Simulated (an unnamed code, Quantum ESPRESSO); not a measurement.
# Fe: work function by face, part 4 of 7

Which face of Fe holds its electrons most tightly, and does packing explain the order?

Quantum ESPRESSO 7.5; plane-wave DFT, PBE, GBRV ultrasoft pseudopotentials; geometry and cross-check by the unnamed code with PAW datasets.

So far. Step 6 (Potential by pp.x of (110)): On (110) the work function under LDA lies +0.32 eV from PBE's. Step 7 (Relaxation with the unnamed code of (100)): The relaxation lowers the energy by 8 meV an atom. Held were the atoms numbered 3; the forces quoted are those on the free ones.

### Step 8. Ground state of (100), PBE

Level of this step: plane-wave DFT, PBE, GBRV ultrasoft pseudopotentials (Quantum ESPRESSO 7.5).

100.pbe.in reads:

```
&control
  prefix = '100.pbe'
  outdir = './out'
  pseudo_dir = './pseudo'
  calculation = 'scf'
  tprnfor = .true.
/
&system
  ibrav = 0
  nat = 5
  ntyp = 1
  ecutwfc = 40
  ecutrho = 200
  occupations = 'smearing'
  smearing = 'mv'
  degauss = 0.02
  nspin = 2
  starting_magnetization(1) = 0.42
/
&electrons
  conv_thr = 1e-07
  mixing_beta = 0.4
  electron_maxstep = 120
  mixing_mode = 'local-TF'
/
ATOMIC_SPECIES
  Fe  55.8450  fe_pbe_v1.5.uspp.F.UPF
CELL_PARAMETERS angstrom
  2.87000000000000 0.00000000000000 0.00000000000000
  0.00000000000000 2.87000000000000 0.00000000000000
  0.00000000000000 0.00000000000000 21.74000000000000
ATOMIC_POSITIONS crystal
  Fe  0.000000000000 0.000000000000 0.372043370179
  Fe  0.500000000000 0.500000000000 0.434014825566
  Fe  0.000000000000 0.000000000000 0.500000000000
  Fe  0.500000000000 0.500000000000 0.565985187776
  Fe  -0.000000000000 0.000000000000 0.627956650436
K_POINTS automatic
  10 10 1 0 0 0
```

Started as:

```
$ OMP_NUM_THREADS=1 mpirun -n 4 pw.x -nk 4 -in 100.pbe.in > 100.pbe.out
```

The program printed:

```text
[banner, memory and clock lines left out]
Program PWSCF v.7.5 starts

          URL

     Message from routine setup:
     using ibrav=0 with symmetry is DISCOURAGED, use correct ibrav instead

     G-vector sticks info

     bravais-lattice index     =            0
     lattice parameter (alat)  =       5.4235  a.u.
     unit-cell volume          =    1208.4256 (a.u.)^3
     number of atoms/cell      =            5
     number of atomic types    =            1
     number of electrons       =        80.00
     number of Kohn-Sham states=           48
     kinetic-energy cutoff     =      40.0000  Ry
     charge density cutoff     =     200.0000  Ry
     scf convergence threshold =      1.0E-07
     mixing beta               =       0.4000
     number of iterations used =            8  local-TF  mixing
     Exchange-correlation=  SLA  PW   PBX  PBC
                           (   1   4   3   4   0   0   0)

     celldm(1)=   5.423514  celldm(2)=   0.000000  celldm(3)=   0.000000
     celldm(4)=   0.000000  celldm(5)=   0.000000  celldm(6)=   0.000000

     crystal axes: (cart. coord. in units of alat)
               a(1) = (   1.000000   0.000000   0.000000 )
               a(2) = (   0.000000   1.000000   0.000000 )
               a(3) = (   0.000000   0.000000   7.574913 )

     reciprocal axes: (cart. coord. in units 2 pi/alat)
               b(1) = (  1.000000  0.000000  0.000000 )
               b(2) = (  0.000000  1.000000  0.000000 )
               b(3) = (  0.000000  0.000000  0.132015 )

     PseudoPot. # 1 for Fe read from file:
     ./pseudo/fe_pbe_v1.5.uspp.F.UPF
     Pseudo is Ultrasoft + core correction, Zval = 16.0
     Generated by new atomic code, or converted to UPF format
     Using radial grid of  861 points,  6 beta functions with:
                l(1) =   0
                l(2) =   0
                l(3) =   1
                l(4) =   1
                l(5) =   2
                l(6) =   2
     Q(r) pseudized with  8 coefficients,  rinner =    1.000   1.000   1.000
                                                       1.000   1.000

     atomic species   valence    mass     pseudopotential
     Fe               16.00    55.84500     Fe( 1.00)

     Starting magnetic structure
     atomic species   magnetization
     Fe              0.420

     16 Sym. Ops., with inversion, found

   Cartesian axes

     site n.     atom                  positions (alat units)
         1        Fe     tau(   1) = (   0.0000000   0.0000000   2.8181961  )
         2        Fe     tau(   2) = (   0.5000000   0.5000000   3.2876245  )
         3        Fe     tau(   3) = (   0.0000000   0.0000000   3.7874564  )
         4        Fe     tau(   4) = (   0.5000000   0.5000000   4.2872885  )
         5        Fe     tau(   5) = (   0.0000000   0.0000000   4.7567169  )

     number of k points=    21  Marzari-Vanderbilt smearing, width (Ry)=  0.0200
                       cart. coord. in units 2pi/alat
        k(    1) = (   0.0000000   0.0000000   0.0000000), wk =   0.0100000
        k(    2) = (   0.0000000   0.1000000   0.0000000), wk =   0.0400000
        k(    3) = (   0.0000000   0.2000000   0.0000000), wk =   0.0400000
        k(    4) = (   0.0000000   0.3000000   0.0000000), wk =   0.0400000
        k(    5) = (   0.0000000   0.4000000   0.0000000), wk =   0.0400000
        k(    6) = (   0.0000000  -0.5000000   0.0000000), wk =   0.0200000
        k(    7) = (   0.1000000   0.1000000   0.0000000), wk =   0.0400000
        k(    8) = (   0.1000000   0.2000000   0.0000000), wk =   0.0800000
        k(    9) = (   0.1000000   0.3000000   0.0000000), wk =   0.0800000
        k(   10) = (   0.1000000   0.4000000   0.0000000), wk =   0.0800000
        k(   11) = (   0.1000000  -0.5000000   0.0000000), wk =   0.0400000
        k(   12) = (   0.2000000   0.2000000   0.0000000), wk =   0.0400000
        k(   13) = (   0.2000000   0.3000000   0.0000000), wk =   0.0800000
        k(   14) = (   0.2000000   0.4000000   0.0000000), wk =   0.0800000
        k(   15) = (   0.2000000  -0.5000000   0.0000000), wk =   0.0400000
        k(   16) = (   0.3000000   0.3000000   0.0000000), wk =   0.0400000
        k(   17) = (   0.3000000   0.4000000   0.0000000), wk =   0.0800000
        k(   18) = (   0.3000000  -0.5000000   0.0000000), wk =   0.0400000
        k(   19) = (   0.4000000   0.4000000   0.0000000), wk =   0.0400000
        k(   20) = (   0.4000000  -0.5000000   0.0000000), wk =   0.0400000
        k(   21) = (  -0.5000000  -0.5000000   0.0000000), wk =   0.0100000

     Dense  grid:    57817 G-vectors     FFT dimensions: (  25,  25, 192)

     Smooth grid:    41305 G-vectors     FFT dimensions: (  24,  24, 180)

     Check: negative core charge=   -0.000032
     Generating pointlists ...
     new r_m :   0.3501 (alat units)  1.8988 (a.u.) for type    1

     Initial potential from superposition of free atoms

     starting charge      75.0000, renormalised to      80.0000

     negative rho (up, down):  3.476E-04 1.420E-04
     Starting wfcs are   65 randomized atomic wfcs

     Self-consistent Calculation

     iteration #  1     ecut=    40.00 Ry     beta= 0.40
     Davidson diagonalization with overlap
     ethr =  1.00E-02,  avg # of iterations =  3.8

     negative rho (up, down):  5.105E-02 4.145E-05

     total energy              =   -1250.60031843 Ry
     estimated scf accuracy    <      14.14300747 Ry

     total magnetization       =    15.66 Bohr mag/cell
     absolute magnetization    =    16.46 Bohr mag/cell

     iteration #  2     ecut=    40.00 Ry     beta= 0.40
     Davidson diagonalization with overlap
     ethr =  1.00E-02,  avg # of iterations =  2.0

     negative rho (up, down):  2.044E-02 3.964E-03

     total energy              =   -1250.46174589 Ry
     estimated scf accuracy    <       3.32830244 Ry

     total magnetization       =    15.35 Bohr mag/cell
     absolute magnetization    =    15.72 Bohr mag/cell

     iteration #  3     ecut=    40.00 Ry     beta= 0.40
     Davidson diagonalization with overlap
     ethr =  4.16E-03,  avg # of iterations =  4.1

     negative rho (up, down):  1.795E-02 1.147E-03

     total energy              =   -1251.45612423 Ry
     estimated scf accuracy    <       1.06532470 Ry

     total magnetization       =    13.52 Bohr mag/cell
     absolute magnetization    =    14.01 Bohr mag/cell

     iteration #  4     ecut=    40.00 Ry     beta= 0.40
     Davidson diagonalization with overlap
     ethr =  1.33E-03,  avg # of iterations =  1.6

[...]
-48.0651 -48.0054 -47.9896 -47.9449 -47.9110 -47.8767 -47.7995 -47.7863
   -47.7747 -47.7371 -47.7110 -47.6944  -2.5725  -1.2246   0.2959   0.9261
     0.9493   1.4392   1.9967   2.2357   2.3378   2.6011   2.6684   2.7031
     2.9583   3.3612   3.4525   3.7460   4.0859   4.4199   4.6234   4.6491
     4.7315   4.7697   4.8850   5.3174   5.3313   5.3390   5.6631   5.8097

          k = 0.1000 0.4000 0.0000 (  5149 PWs)   bands (ev):

   -81.8776 -81.8775 -81.7290 -81.6947 -81.6917 -48.1357 -48.1159 -48.0962
   -48.0786 -47.9927 -47.9773 -47.9608 -47.9108 -47.8654 -47.7997 -47.7977
   -47.7679 -47.7565 -47.7107 -47.6969  -1.4871  -0.4751   0.3308   0.6371
     0.7920   1.8460   2.0374   2.1849   2.3757   2.4720   2.6284   2.9327
     3.1156   3.2791   3.5042   3.6872   4.0421   4.3839   4.6629   4.7306
     4.8467   4.8509   4.9990   5.3200   5.4699   5.5514   5.6836   6.1947

          k = 0.1000-0.5000 0.0000 (  5136 PWs)   bands (ev):

   -81.8763 -81.8762 -81.7232 -81.6975 -81.6950 -48.1419 -48.1151 -48.1079
   -48.0842 -47.9828 -47.9733 -47.9726 -47.9082 -47.8617 -47.8043 -47.7871
   -47.7770 -47.7638 -47.7092 -47.6985  -0.4133  -0.3938  -0.1078   0.5686
     0.6832   1.9690   2.1006   2.1346   2.3555   2.4687   2.5423   3.0639
     3.1355   3.5086   3.5256   3.7752   3.9989   4.3194   4.7475   4.7819
     4.8303   4.8744   5.1527   5.2590   5.3756   5.9192   5.9864   6.0593

          k = 0.2000 0.2000 0.0000 (  5184 PWs)   bands (ev):

   -81.8825 -81.8821 -81.7428 -81.6931 -81.6776 -48.1030 -48.1005 -48.0558
   -48.0368 -48.0294 -48.0293 -47.9173 -47.9137 -47.9111 -47.7999 -47.7800
   -47.7677 -47.7359 -47.7039 -47.6971  -2.9132  -1.4608   0.3499   1.1571
     1.2288   1.3754   1.5086   2.1017   2.2422   2.4952   2.5629   2.6051
     2.9767   3.5637   3.5787   3.6359   3.8455   4.2763   4.4867   4.8185
     4.8464   4.9395   5.0179   5.1394   5.2635   5.4003   5.5834   5.6750

          k = 0.2000 0.3000 0.0000 (  5166 PWs)   bands (ev):

   -81.8790 -81.8788 -81.7350 -81.6934 -81.6843 -48.1116 -48.1035 -48.0718
   -48.0608 -48.0332 -48.0149 -47.9459 -47.9157 -47.9057 -47.7967 -47.7823
   -47.7687 -47.7378 -47.7110 -47.7027  -2.0790  -0.7419   0.7286   1.1751
     1.3089   1.4822   1.8803   2.0397   2.0799   2.2768   2.4349   2.4477
     2.6176   3.5621   3.5893   3.6189   3.8444   4.3704   4.5730   4.8425
     4.9292   4.9988   5.2030   5.2236   5.2942   5.4064   5.5990   6.2600

          k = 0.2000 0.4000 0.0000 (  5154 PWs)   bands (ev):

   -81.8762 -81.8761 -81.7265 -81.6936 -81.6920 -48.1230 -48.1095 -48.0859
   -48.0782 -48.0251 -48.0037 -47.9797 -47.9038 -47.8993 -47.8045 -47.7831
   -47.7635 -47.7413 -47.7137 -47.7131  -1.0778  -0.0253   0.6598   0.9126
     1.1227   1.7606   1.8312   2.0299   2.1613   2.2278   2.3273   2.6303
     2.7347   3.4375   3.7104   3.8098   3.8486   4.5393   4.6404   4.6869
     4.9617   4.9965   5.2412   5.2659   5.4742   5.5188   5.9822   6.9365

          k = 0.2000-0.5000 0.0000 (  5140 PWs)   bands (ev):

   -81.8751 -81.8750 -81.7219 -81.6962 -81.6937 -48.1281 -48.1119 -48.0919
   -48.0844 -48.0119 -48.0027 -48.0003 -47.8962 -47.8920 -47.8194 -47.7746
   -47.7617 -47.7438 -47.7203 -47.7131  -0.1374  -0.0547   0.3201   0.8971
     1.0002   1.7913   1.8905   1.9976   2.1031   2.1760   2.3358   2.7509
     2.9940   3.3604   3.7760   3.8328   4.0513   4.5612   4.6163   4.7563
     4.9645   4.9752   5.2149   5.2749   5.4111   5.9832   6.1437   6.7118

          k = 0.3000 0.3000 0.0000 (  5148 PWs)   bands (ev):

   -81.8764 -81.8763 -81.7291 -81.6928 -81.6882 -48.1076 -48.0974 -48.0873
   -48.0635 -48.0399 -48.0330 -47.9647 -47.9311 -47.9113 -47.7839 -47.7767
   -47.7751 -47.7436 -47.7283 -47.6990  -1.3529  -0.0660   1.0960   1.2159
     1.5994   1.6555   1.7385   1.8856   2.0081   2.1027   2.2074   2.2479
     2.2977   3.6330   3.7338   3.7562   3.7626   4.4610   4.5642   4.9131
     5.1094   5.1366   5.1711   5.2636   5.2676   5.6257   5.8620   7.0001

          k = 0.3000 0.4000 0.0000 (  5138 PWs)   bands (ev):

   -81.8744 -81.8743 -81.7232 -81.6925 -81.6924 -48.1093 -48.1067 -48.0926
   -48.0796 -48.0373 -48.0310 -47.9952 -47.9298 -47.8914 -47.8035 -47.7860
   -47.7701 -47.7353 -47.7349 -47.7045  -0.5514   0.5717   0.7169   1.3296
     1.3383   1.7382   1.8096   1.9195   1.9902   2.0803   2.1635   2.2954
     2.3162   3.7290   3.8064   4.0058   4.1127   4.6056   4.6405   4.8564
     5.0980   5.1732   5.2502   5.3249   5.4252   5.5401   6.5498   7.4213

          k = 0.3000-0.5000 0.0000 (  5126 PWs)   bands (ev):

   -81.8736 -81.8735 -81.7204 -81.6947 -81.6922 -48.1119 -48.1110 -48.0942
   -48.0871 -48.0327 -48.0285 -48.0110 -47.9250 -47.8715 -47.8270 -47.7916
   -47.7676 -47.7368 -47.7197 -47.7161   0.0711   0.2570   0.8912   1.1513
     1.3077   1.7749   1.7847   1.8297   2.0030   2.0755   2.2491   2.3090
     2.4836   3.7323   3.8486   4.2339   4.4245   4.6184   4.6823   4.8446
     5.0896   5.1460   5.2928   5.3730   5.4226   6.0196   6.1859   7.4566

          k = 0.4000 0.4000 0.0000 (  5142 PWs)   bands (ev):

   -81.8729 -81.8728 -81.7203 -81.6931 -81.6913 -48.1132 -48.1081 -48.1013
   -48.0852 -48.0462 -48.0450 -47.9820 -47.9470 -47.8692 -47.8125 -47.8042
   -47.7837 -47.7548 -47.7184 -47.7005  -0.1097   0.5161   1.0022   1.3213
     1.6034   1.7550   1.7663   1.7740   1.9890   2.0522   2.0687   2.2453
     2.3315   4.1750   4.2502   4.2821   4.3205   4.6833   4.8586   4.9949
     5.1900   5.2673   5.2769   5.3169   5.3264   5.5141   6.9325   7.2445

          k = 0.4000-0.5000 0.0000 (  5114 PWs)   bands (ev):

   -81.8723 -81.8723 -81.7191 -81.6934 -81.6909 -48.1185 -48.1142 -48.0978
   -48.0914 -48.0487 -48.0478 -47.9764 -47.9454 -47.8464 -47.8284 -47.8244
   -47.7790 -47.7662 -47.7056 -47.7054   0.1099   0.3534   1.0656   1.3361
     1.6349   1.7204   1.7253   1.8182   1.9379   2.0142   2.0222   2.4052
     2.4507   4.2941   4.3679   4.5775   4.6839   4.7095   4.8856   5.0258
     5.1964   5.2645   5.3073   5.3451   5.4150   5.8683   5.9632   8.1377

          k =-0.5000-0.5000 0.0000 (  5104 PWs)   bands (ev):

   -81.8719 -81.8718 -81.7186 -81.6929 -81.6904 -48.1231 -48.1231 -48.0935
   -48.0935 -48.0554 -48.0509 -47.9530 -47.9530 -47.8517 -47.8283 -47.8199
   -47.7864 -47.7864 -47.7010 -47.7010   0.1011   0.3555   1.0155   1.4219
     1.7312   1.7312   1.7650   1.7651   1.8791   1.9382   1.9382   2.5807
     2.5807   4.5980   4.6390   4.7343   4.7343   5.0851   5.1863   5.1896
     5.2336   5.2922   5.3352   5.3841   5.4076   5.4761   5.4761   8.4506

     the Fermi energy is     3.3491 ev

!    total energy              =   -1251.55058139 Ry
     estimated scf accuracy    <       0.00000005 Ry
     smearing contrib. (-TS)   =       0.00145932 Ry
     internal energy E=F+TS    =   -1251.55204071 Ry

     The total energy is F=E-TS. E is the sum of the following terms:
     one-electron contribution =   -9281.67255728 Ry
     hartree contribution      =    4644.95314281 Ry
     xc contribution           =    -146.06974561 Ry
     ewald contribution        =    3531.23711936 Ry

     total magnetization       =    13.52 Bohr mag/cell
     absolute magnetization    =    14.10 Bohr mag/cell

     convergence has been achieved in  21 iterations

     negative rho (up, down):  3.664E-04 8.651E-04

     Forces acting on atoms (cartesian axes, Ry/au):

     atom    1 type  1   force =     0.00000000    0.00000000   -0.00079249
     atom    2 type  1   force =     0.00000000    0.00000000   -0.00309499
     atom    3 type  1   force =     0.00000000    0.00000000    0.00000000
     atom    4 type  1   force =     0.00000000    0.00000000    0.00309499
     atom    5 type  1   force =     0.00000000    0.00000000    0.00079249

     Total force =     0.004518     Total SCF correction =     0.001498
     SCF correction compared to forces is large: reduce conv_thr to get better values

     XML data file, charge density, pseudopotentials, collected wavefunctions

```

Read from the output:

* free energy: -17028.2131 eV
* Fermi energy: 3.349 eV
* magnetization: 13.52 μB
* absolute magnetization: 14.1 μB
* site moments: 2.970, 2.412, 2.620, 2.412, 2.970 μB

### Step 9. Potential by pp.x of (100)

100.pbe.pot.in reads:

```
&inputpp
  prefix = '100.pbe'
  outdir = './out'
  filplot = '100.pbe.pot.dat'
  plot_num = 11
/
```

Started as:

```
$ OMP_NUM_THREADS=1 mpirun -n 4 pp.x -in 100.pbe.pot.in > 100.pbe.pot.out
```

The program printed:

```text
[banner, memory and clock lines left out]
Program POST-PROC v.7.5 starts

          URL

     ./out/100.pbe.save/

     IMPORTANT: XC functional enforced from input :
     Exchange-correlation= PBE
                           (   1   4   3   4   0   0   0)
     Any further DFT definition will be discarded
     Please, verify this is what you really want

     Check: negative core charge=   -0.000032

     negative rho (up, down):  3.664E-04 8.651E-04

     Calling punch_plot, plot_num =  11
     Writing data to file  100.pbe.pot.dat
     Message from routine chdens:
     namelist plot not found or invalid, exiting
```

Numbers from this step:

* work function of the upper face: 3.850 eV
* slope of the potential above: 3.75e-4 eV/Å
* upper vacuum line continued to the top atoms, over the Fermi level: 3.848 eV
* work function of the lower face: 3.850 eV
* slope of the potential below: -2.58e-4 eV/Å
* lower vacuum line continued to the bottom atoms, over the Fermi level: 3.848 eV

The potential energy, planar mean oscillates, so the rows of the table below give means over windows of 1.47 Å about each position, cut where the curve ends. Its maxima inside the range that stand out by 2 % of the span (Å: eV): 8.7: -7.20, 10.2: -5.63, 11.5: -5.63, 13.0: -7.20. Its minima: 8.2: -16.9, 9.4: -16.9, 10.9: -16.9, 12.3: -16.9, 13.6: -16.9.

Electrostatic potential energy of an electron; zero at the Fermi level. The potential energy, planar mean by z; means over each step:

```csv
z (Å),"potential energy, planar mean (eV)"
0.73,3.85
2.21,3.85
3.68,3.85
5.15,3.80
6.62,2.34
8.09,-10.9
9.55,-11.3
11.03,-11.1
12.50,-11.7
13.97,-9.13
15.44,3.12
16.91,3.83
18.38,3.85
19.85,3.85
21.32,3.85
```

(Part 4 of 7 ends here.)

[Logs are printed without paths, hosts, clocks, repeated set-up lines and the standing remarks that a program may print on its own settings, such as how far it seeks lower states.]

[Hosts, paths, dates, database ids (printed as entryN), source tags and the programs' standing remarks are cut or masked in the printed files.]

[Maps of the electrostatic potential energy from the unnamed code leave out the sawtooth potential of an applied field or a dipole correction, so their vacuum need not be flat; planar profiles and work functions include it.]
